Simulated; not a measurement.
# Random diamond-structure alloy of Si and Ge (64 atoms): cost and accuracy of settings, part 2 of 3

One fixed geometry of random diamond-structure alloy of Si and Ge (64 atoms) is solved on a ladder of settings. A setting counts as converged where the r.m.s. difference of forces stays under 1 % of the r.m.s. force.

Kohn-Sham DFT, PBE, PAW (set soft_2), plane waves.

The cell: 33 Si and 31 Ge. The host structure and its lattice constant were typed by rule, without a check against the phase diagram. Only the Γ point is sampled, in a cell whose shortest periodic width is 11 Å.

So far. Step 3 (Dispersion D4): Forces differ from the reference by 2.3 meV/Å r.m.s., 4.1 % of their size; the pressure by -2.4 GPa. Step 4 (Support functions low): Forces differ from the reference by 0.20 meV/Å r.m.s., 0.34 % of their size, within a tolerance of 1 %; the energy by -0.76 meV/atom. It took 1.8 min and 11 cycles; the reference's time can't be set against it, since the two runs asked for unlike analyses.

## 5. JTH PAW set (1080 eV)

Another set of potentials is tried, to see how much of the result hangs on them. Both sets freeze the same number of core electrons. Besides, the cutoff goes from 420 to 1080 eV.

This step: Kohn-Sham DFT, PBE, PAW (jth set), plane waves.

The input, input.yaml:

```yaml
crystal:
  lattice:
    - [11.082, 0.0, 0.0]
    - [0.0, 11.082, 0.0]
    - [0.0, 0.0, 11.082]
  atoms:
    [... the 64 atom lines of step 2 ...]
kpoints:
  mp_grid: { grid: [1, 1, 1] }
hamiltonian:
  xc: pbe
  pseudopotentials: { kind: paw, source: jth }
scf:
  occupations: { method: gaussian, width: 0.025 }
output:
  forces: true
  stress: true
  populations: true
  dos:
    method: { smearing: { sigma: 0.1 } }
    de: 0.1
    projected: { site_lists: { Ge: [Ge], Si: [Si] } }
  eigenvalues: true
```

On the command line:

```bash
$ dft run input.yaml --threads 4 --pin off --max-ram 8192MiB --backend cpu --events-out ev --progress --plain --runs-dir out
```

Numbers of over 12 decimals in the logs are rounded to 6 here.

Output:

```text
Warning: <dir> the checks of this Si dataset prove no rule for summing its radial tables, as where they were carried onto another mesh than they were made on, and Gregory's rule is taken, under which a leading mesh point left out moves its sums only by what lay on the interval it spanned. [...]
Warning: <dir> the checks of this Ge dataset prove no rule for summing its radial tables, as where they were carried onto another mesh than they were made on, and Gregory's rule is taken, under which a leading mesh point left out moves its sums only by what lay on the interval it spanned. [...]
[...]
Crystal: 64 atoms, lattice volume = 1360.988 Å³
Basis set: ecut = 1080 eV, 109607 PW (Γ), exchange–correlation on 300×300×300 points (8 copies of the dense FFT grid, shifted against one another)
Bands: 347, of which v1, the nominal top of the filled ones, is band 283 counted from 1 (282 counted from 0)
Symmetry: 1 space group operations
[...]
k-points: 1
[...]
SCF iter   1: F=—  HF=-154062.448254 eV  |F-HF|=—  |Δ(HF+E_count)|=         —  Δρ=4.35e-2  dr2=2.54e1  ethr=3.10e-3  ⟨swp⟩=9.0  Hψ=1945  notcnv=0  defer=32
[...]
SCF iter   9: F=—  HF=-154057.364026 eV  |F-HF|=—  |Δ(HF+E_count)|=   2.92e-6  Δρ=3.89e-6  dr2=1.65e-7  ethr=2.83e-10  ⟨swp⟩=4.0  Hψ=749  notcnv=0  defer=55
SCF iter  10: F=-154057.364026 eV  HF=-154057.364026 eV  |F-HF|=8.48e-8  |Δ(HF+E_count)|=   1.87e-7  Δρ=1.50e-6  dr2=2.66e-8  ethr=1.77e-11  ⟨swp⟩=22.0  Hψ=2995  notcnv=0
SCF 1 converged in 10 iterations: F = -154057.364026 eV  dr2 = 2.66e-8
[...]
SCF converged after 10 iterations
Free energy (F): -154057.364026 eV
[...]
Internal energy: -154057.364026 eV  (E = F + TS)
E sigma→0 (E₀):  -154057.364026 eV
Fermi energy:    8.769125 eV
[...]
Σ components = -154057.364026   (vs F -154057.364026, Δ=0.00e0)
--- Forces (eV/Å), atoms counted from 1 ---
  atom   1  Si    -0.01884243    -0.02339206    -0.00809959
  atom   2  Si    -0.05089426     0.06976513     0.06303802
  atom   3  Si     0.01397465    -0.03177171    -0.03137676
  atom   4  Ge     0.02097011    -0.18106151    -0.01676931
[...]
atom  64  Ge    -0.05887432     0.06033439     0.09246518
  max |Σ_I F_I| component: 6.98e-6 eV/Å
--- Stress (GPa, compression-positive) ---
        2.874916      -0.002446       0.011791
       -0.002446       2.927413       0.005421
        0.011791       0.005421       2.937409
  P = ⅓ Tr σ = 2.9132 GPa (29.132 kbar)
--- Band table (eV) ---
[...]
--- Löwdin populations: 64 sites ---
  site symbol       q [e]
     0     Si      3.9726
     1     Si      3.9723
     2     Si      3.8663
[...]
63     Ge     14.0104
  spilling = 0.002966 (of n_electrons = 566.000000)
```

The job ended after 66 s (4 threads of Arm Neoverse V2, shared host; peak memory 7.4 GiB; 4.3 min of CPU time).

Notices of the run: radial quadrature taken.

Keys that differ from the reference: hamiltonian.pseudopotentials.kind = "paw" and hamiltonian.pseudopotentials.source = "jth".

Forces differ from the reference by 5.5 meV/Å r.m.s., 9.6 % of their size; the gap by +0.0069 eV. It took 66 s and 10 cycles; the reference's time can't be set against it, since the two runs asked for unlike analyses.

## 6. Cutoff 350 eV

The basis is cut, and this run measures the price in accuracy. It goes from 420 to 350 eV.

This step: Kohn-Sham DFT, PBE, PAW (set soft_2), plane waves.

input.yaml, the sections that differ from step 5:

```yaml
hamiltonian:
  xc: pbe
output:
  forces: true
  stress: true
  populations: intrinsic
  dos:
    method: { smearing: { sigma: 0.15 } }
    de: 0.1
    projected: { site_lists: { Ge: [Ge], Si: [Si] } }
  eigenvalues: true
basis:
  ecutwfc: "350 eV"
# crystal, kpoints, scf: as in step 5
```

Output:

```text
Warning: basis.ecutwfc = 350 eV is below the records' recommended 420 eV, and the density's cutoff is lower with it unless basis.ecutrho_ratio is high enough to keep the records' density cutoff: compare with a run at a higher cutoff
[...]
Crystal: 64 atoms, lattice volume = 1360.988 Å³
Basis set: ecut = 350 eV, 20197 PW (Γ), exchange–correlation on 144×144×144 points (8 copies of the dense FFT grid, shifted against one another)
Bands: 347, of which v1, the nominal top of the filled ones, is band 283 counted from 1 (282 counted from 0)
Symmetry: 1 space group operations
[...]
k-points: 1
[...]
SCF iter   1: F=—  HF=-154116.706884 eV  |F-HF|=—  |Δ(HF+E_count)|=         —  Δρ=2.39e-3  dr2=1.24e-1  ethr=1.77e-3  ⟨swp⟩=6.0  Hψ=1227  notcnv=0  defer=28
[...]
SCF iter   7: F=—  HF=-154116.672907 eV  |F-HF|=—  |Δ(HF+E_count)|=   3.30e-6  Δρ=7.18e-6  dr2=5.38e-7  ethr=6.12e-10  ⟨swp⟩=2.0  Hψ=575  notcnv=0  defer=48
SCF iter   8: F=-154116.672907 eV  HF=-154116.672907 eV  |F-HF|=1.14e-7  |Δ(HF+E_count)|=   3.20e-7  Δρ=1.82e-6  dr2=3.95e-8  ethr=1.77e-11  ⟨swp⟩=15.0  Hψ=1590  notcnv=0
SCF 1 converged in 8 iterations: F = -154116.672907 eV  dr2 = 3.95e-8
[...]
SCF converged after 8 iterations
Free energy (F): -154116.672907 eV
[...]
Internal energy: -154116.672907 eV  (E = F + TS)
E sigma→0 (E₀):  -154116.672907 eV
Fermi energy:    7.719652 eV
[...]
Σ components = -154116.672907   (vs F -154116.672907, Δ=0.00e0)
--- Forces (eV/Å), atoms counted from 1 ---
  atom   1  Si    -0.01909984    -0.02370272    -0.00686521
  atom   2  Si    -0.04947736     0.06881544     0.06203196
  atom   3  Si     0.00914117    -0.02663215    -0.02636011
  atom   4  Ge     0.02135891    -0.16955886    -0.01599783
[...]
atom  64  Ge    -0.05366637     0.05461645     0.08696104
  max |Σ_I F_I| component: 7.81e-6 eV/Å
--- Stress (GPa, compression-positive) ---
        2.888902      -0.002639       0.011768
       -0.002639       2.943526       0.005630
        0.011768       0.005630       2.954173
  P = ⅓ Tr σ = 2.9289 GPa (29.289 kbar)
--- Band table (eV) ---
[...]
--- intrinsic populations: 64 sites ---
  site symbol       q [e]
     0     Si      4.0031
     1     Si      4.0022
     2     Si      3.9417
[...]
63     Ge     14.0188
  spilling = -0.000000 (of n_electrons = 566.000000)
```

Run time: 12 s. Hardware: 4 threads; peak memory 1.3 GiB.

The program notes that the cutoff lies under the one recommended for these potentials.

Forces differ from the reference by 0.41 meV/Å r.m.s., 0.72 % of their size, within a tolerance of 1 %; the energy by +6.4 meV/atom and the pressure by +0.030 GPa.

## 7. Another try, on a changed input

A doubtful change is made on purpose, to see how the program answers.

The input, input.yaml:

```yaml
crystal:
  lattice:
    - [11.082, 0.0, 0.0]
    - [0.0, 11.082, 0.0]
    - [0.0, 0.0, 11.082]
  atoms:
    - { symbol: Si, position: [0.99986, 0.00077, 0.00114] }
    - { symbol: Si, position: [0.12467, 0.12414, 0.12452] }
    - { symbol: Si, position: [0.00099, 0.24667, 0.2473] }
    - { symbol: Ge, position: [0.12489, 0.3697, 0.37452] }
    [... 54 atom lines left out ...]
    - { symbol: Ge, position: [0.50167, 0.75259, 0.74878] }
    - { symbol: Si, position: [0.62669, 0.87664, 0.87673] }
    - { symbol: Si, position: [0.74993, 0.50009, 0.74725] }
    - { symbol: Ge, position: [0.87113, 0.6255, 0.87535] }
    - { symbol: Ge, position: [0.74636, 0.75136, 0.50028] }
    - { symbol: Ge, position: [0.87379, 0.87766, 0.627] }
kpoints:
  mp_grid: { grid: [1, 1, 1] }
hamiltonian:
  xc: pbe
scf:
  occupations: { method: gaussian, width: 0.025 }
  max_iter: 80
output:
  forces: true
```

Output:

```text
[...]
Crystal: 64 atoms, lattice volume = 1360.988 Å³
Basis set: ecut = 420 eV, 26745 PW (Γ), exchange–correlation on 150×150×150 points (8 copies of the dense FFT grid, shifted against one another)
Bands: 347, of which v1, the nominal top of the filled ones, is band 283 counted from 1 (282 counted from 0)
Symmetry: 1 space group operations
[...]
k-points: 1
[...]
SCF iter   1: F=—  HF=-520910.605103 eV  |F-HF|=—  |Δ(HF+E_count)|=         —  Δρ=5.05e0  dr2=1.35e6  ethr=1.77e-3  ⟨swp⟩=70.0  Hψ=24064  notcnv=1  defer=106
[...]
SCF iter   3: F=—  HF=-224419.587702 eV  |F-HF|=—  |Δ(HF+E_count)|=    1.56e5  Δρ=1.40e0  dr2=1.05e5  ethr=1.77e-3  ⟨swp⟩=46.0  Hψ=17731  notcnv=159  defer=45
automatic band count: iteration 3 solves 328 bands in place of 347: the levels show a gap, and the empty bands left out lie too high to hold charge; the band table lists the bands solved (type scf.n_extra_bands for more)
SCF iter   4: F=—  HF=-187098.937098 eV  |F-HF|=—  |Δ(HF+E_count)|=    3.73e4  Δρ=1.04e0  dr2=6.20e4  ethr=1.77e-3  ⟨swp⟩=46.0  Hψ=17460  notcnv=81  defer=45
[...]
SCF iter  43: F=-152053.819846 eV  HF=-152053.819847 eV  |F-HF|=1.71e-7  |Δ(HF+E_count)|=   4.38e-8  Δρ=1.04e-5  dr2=5.35e-7  ethr=1.77e-10  ⟨swp⟩=44.0  Hψ=4981  notcnv=0
SCF 1 converged in 43 iterations: F = -152053.819846 eV  dr2 = 5.35e-7
[...]
SCF converged after 43 iterations
Free energy (F): -152053.819846 eV
[...]
Internal energy: -152053.797211 eV  (E = F + TS)
E sigma→0 (E₀):  -152053.808529 eV
Entropy (-TS):   -0.022636 eV (-0.354 meV/atom)
Fermi energy:    7.288029 eV
[...]
--- Forces (eV/Å), atoms counted from 1 ---
  atom   1  Si    -0.05704521    -0.03007384    -0.09935756
  atom   2  Si     0.01022664    -0.16208350     0.27976633
  atom   3  Si     0.04313934    -0.03236635    -0.07000181
  atom   4  Ge     0.03467477    -0.18615542     0.05260137
  atom   5  Si    -0.06542963    -0.03337609     0.06198570
  atom   6  Si    -0.09270169    -0.21652802     0.04281430
  atom   7  Si    -0.02890556     0.14893359    -0.04181475
  atom   8  Si    -0.03767258    -0.08514766     0.17791137
  atom   9  Ge     0.21009757    -0.10161170    -0.14998390
  atom  10  Si     0.05558153     0.05964448    -0.01232633
  atom  11  Ge    -0.02659194     0.02005650     0.18599025
  atom  12  Si     0.29985967     0.07680567    -0.32844915
  atom  13  Ge    -0.06805941    -0.04568729    -0.08202805
  atom  14  Ge     0.00985919    -0.09395830    -0.04476902
[...]
atom  63  Ge    -0.22828782    -0.19444899    -0.09237309
  atom  64  Ge    -2.22926429     2.39977998     2.30341667
  max |Σ_I F_I| component: 2.53e-3 eV/Å
```

Wall time 3.1 min (4 threads); peak memory 1.6 GiB; 12 min of CPU time.

The run converged on the changed input; its numbers don't describe the system as set up.

The fault in the input: atoms that overlap (crystal.atoms[54].position = [0.75903364, 0.00089, 0.75421]). The fix is to restore the position.

## 8. The ladder side by side

Differences are against the plane-wave reference (Kohn-Sham DFT, PBE, PAW (set soft_2), plane waves), whose r.m.s. force component is 0.0569 eV/Å. Energies are set beside the reference only for runs with its functional, potentials and electron count. The program adds a Pulay correction for the finite basis to its stress, so pressure follows the cutoff otherwise than in a code without one. Times are for 4 threads of Arm Neoverse V2, shared host. The reference's time includes ELF and grids, which some other runs skip.

| run | Δ force, r.m.s. (meV/Å) | share of r.m.s. force (%) | Δ energy (meV/atom) | Δ pressure (GPa) | Δ gap (eV) | cycles | time | host memory (GiB) |
| --- | --- | --- | --- | --- | --- | --- | --- | --- |
| reference | - | - | - | - | - | 8 | 16 s | 1.6 |
| dispersion D4 | 2.33 | 4.09 | - | -2.44 | 0 | 8 | 15 s | 1.6 |
| support functions low | 0.196 | 0.344 | -0.760 | 0.0064 | -1.0e-4 | 11 | 1.8 min | 2.5 |
| JTH PAW set (1080 eV) | 5.46 | 9.58 | - | 0.0143 | 0.0069 | 10 | 66 s | 7.4 |
| cutoff 350 eV | 0.407 | 0.716 | 6.44 | 0.0299 | -5.0e-4 | 8 | 12 s | 1.3 |

## 9. The reference in detail

With the settings judged, the reference run is read for its physics.

Length of the force by element:

| element | coordination | atoms | mean length of the force (eV/Å) | spread | least | most |
| --- | --- | --- | --- | --- | --- | --- |
| Ge | all | 31 | 0.120 | 0.0324 | 0.0242 | 0.171 |
| Si | all | 33 | 0.0621 | 0.0237 | 0.0079 | 0.105 |

Intrinsic-atomic-orbital charges by element:

| element | coordination | atoms | mean charge (e) | spread | least | most |
| --- | --- | --- | --- | --- | --- | --- |
| Ge | all | 31 | -0.0443 | 0.0207 | -0.0929 | 9.0e-4 |
| Si | all | 33 | 0.0417 | 0.0195 | -0.0031 | 0.0735 |

Charge against the make-up of the first shell:

| Ge neighbours of Ge | atoms | mean charge (e) |
| --- | --- | --- |
| 0 | 1 | -0.093 |
| 1 | 8 | -0.067 |
| 2 | 13 | -0.045 |
| 3 | 8 | -0.021 |
| 4 | 1 | 0.001 |

States in the cell by windows of 1 eV, zero at the Fermi level; the larger projections on atomic orbitals stand beside the total:

| from (eV) | to (eV) | total | Si p | Ge p | Si s | Ge s |
| --- | --- | --- | --- | --- | --- | --- |
| -18 | -13 | 0.0 | 0.0 | 0.0 | 0.0 | 0.0 |
| -13 | -12 | 2.0 | 0.0 | 0.0 | 0.9 | 1.1 |
| -12 | -11 | 12.0 | 1.6 | 1.6 | 3.4 | 5.4 |
| -11 | -10 | 32.0 | 4.4 | 4.2 | 11.0 | 12.1 |
| -10 | -9 | 0.0 | 0.0 | 0.0 | 0.0 | 0.0 |
| -9 | -8 | 36.0 | 7.0 | 6.2 | 11.5 | 11.1 |
| -8 | -7 | 8.0 | 2.8 | 2.6 | 1.4 | 1.0 |
| -7 | -6 | 19.0 | 5.5 | 4.1 | 4.4 | 4.8 |
| -6 | -5 | 5.0 | 1.3 | 1.5 | 1.9 | 0.4 |
| -5 | -4 | 47.6 | 23.3 | 17.4 | 3.6 | 3.0 |
| -4 | -3 | 24.4 | 10.6 | 12.7 | 0.6 | 0.3 |
| -3 | -2 | 23.8 | 12.9 | 10.7 | 0.0 | 0.0 |
| -2 | -1 | 40.2 | 18.9 | 20.9 | 0.0 | 0.0 |
| -1 | 0 | 6.0 | 2.4 | 3.3 | 0.0 | 0.0 |
| 0 | 1 | 31.1 | 9.7 | 7.2 | 5.6 | 5.9 |
| 1 | 2 | 14.2 | 5.0 | 3.0 | 2.4 | 2.5 |
| 2 | 3 | 30.6 | 9.0 | 9.6 | 3.4 | 2.8 |
| 3 | 4 | 18.3 | 7.1 | 6.6 | 0.2 | 0.2 |

The curve was stored every 0.10 eV, coarse against its broadening of 0.08 eV, so these counts are rough.

Between -25 and -18 eV lie 310 more states.

The levels nearest the highest filled one (over half full), pooled over k-points and spins:

| level less the highest filled one (eV) | occupation |
| --- | --- |
| -1.24 | 2 |
| -1.20 | 2 |
| -1.15 | 2 |
| -0.0222 | 2 |
| -0.0072 | 2 |
| 0 | 2 |
| 0.424 | 0 |
| 0.558 | 0 |
| 0.572 | 0 |
| 0.660 | 0 |
| 0.689 | 0 |
| 0.786 | 0 |

Electrostatic potential energy in the ac plane at fractional y = 0.001, with atoms of Si and Ge within 0.2 Å of it. With pseudopotentials it is smooth inside the atoms' cores, unlike the true potential.

Values in eV, 13 rows by 16 columns, each cell a mean:
```
-27   1   9  10  10  10   5 -20 -28   0   9  10  10  10   5 -20
  7   8   8   8   7   8   8   7   7   8   8   7   7   8   8   8
 10  10   5 -16 -20   1   9  10  10  10   5 -22 -29   0   9  10
 11  10   3 -23 -28  -3   9  10  11  10   4 -28 -35  -2   9  10
  9   9   8   4   3   7   9   9   9   9   8   5   5   7   8   9
-12   3   9  10  10   9   6  -9 -13   4   9  10  10   9   7  -7
-32  -6   9  10  11  10   3 -36 -42  -4   9  10  11  10   3 -25
 -5   5   9  10  10   9   7  -2  -5   6   9  10  10   9   7  -1
 10   9   7  -1  -4   6   9  10  10   9   7   0  -3   6   9  10
 11  10   3 -35 -42  -4   9  10  11  10   3 -34 -42  -5   9  10
 10   9   6 -10 -15   4   9  10  10   9   6 -10 -16   3   9  10
  3   7   8   9   9   9   8   5   4   7   8   9   9   9   8   5
-37  -3   9  10  10  10   4 -27 -36  -3   9  10  10  10   4 -29
```
Columns run along a (11.1 Å; values clipped at the 3rd and 97th percentile), rows up along c (11.1 Å). Atoms in or near the plane, at fractional coordinates: Si at (0.00, 0.00), Si at (0.25, 0.25), Ge at (0.00, 0.50), Ge at (0.25, 0.75), Si at (0.50, 0.00), Si at (0.75, 0.25), Si at (0.50, 0.50), Si at (0.75, 0.75).

Valence density in the ac plane at fractional y = 0.001, with atoms of Si and Ge within 0.2 Å of it. It is the smooth field of the valence electrons, not physical close to the nuclei.

Ten steps, logarithmic in the rise over the least value, from '0' (0 e/Å³) to '9' (35 e/Å³), each cell a mean:
```
0111000000001110111000000000111
1111000000001111111000000000111
0000000000000000000000000000000
0000011111100000000001111110000
0000012442100000000011111110000
0000025995100000000011000110000
0000014884100000000011101110000
0000012221100000000011111110000
0000001111000000000000000000000
1110000000000111111000000000111
5311000000001111111000000000124
9721000000001110011000000000138
8521000000001110111000000000136
3211000000001111111000000000112
1100000000000011100000000000001
0000011111100000000001111100000
0000011111100000000011111110000
0000011001100000000011100110000
0000011011100000000011101110000
0000011111100000000011111110000
0000000000000000000000110000000
1110000000000111111000000000111
1111000000001111111000000000111
0111000000001110011000000000110
```
Columns run along a (11.1 Å), rows up along c (11.1 Å). Atoms in or near the plane, at fractional coordinates: Si at (0.00, 0.00), Si at (0.25, 0.25), Ge at (0.00, 0.50), Ge at (0.25, 0.75), Si at (0.50, 0.00), Si at (0.75, 0.25), Si at (0.50, 0.50), Si at (0.75, 0.75).

Mean intrinsic-atomic-orbital charges: Ge -0.04, Si +0.04 e. Charges this small depend on the projection, at times even in sign. The charge on Ge changes by +0.023 e for each Ge neighbour that takes the place of another kind, on average. The largest share in the top eV of filled states is Ge p (58 % of the projected weight), and in the lowest eV of empty states Si p (34 % of the projected weight).

(Part 2 of 3 ends here.)

[Logs are printed without paths, hosts, clocks, repeated set-up lines and the standing remarks that a program may print on its own settings, such as how far it seeks lower states.]

[Hosts, paths, dates, database ids (printed as entryN), source tags and the programs' standing remarks are cut or masked in the printed files.]
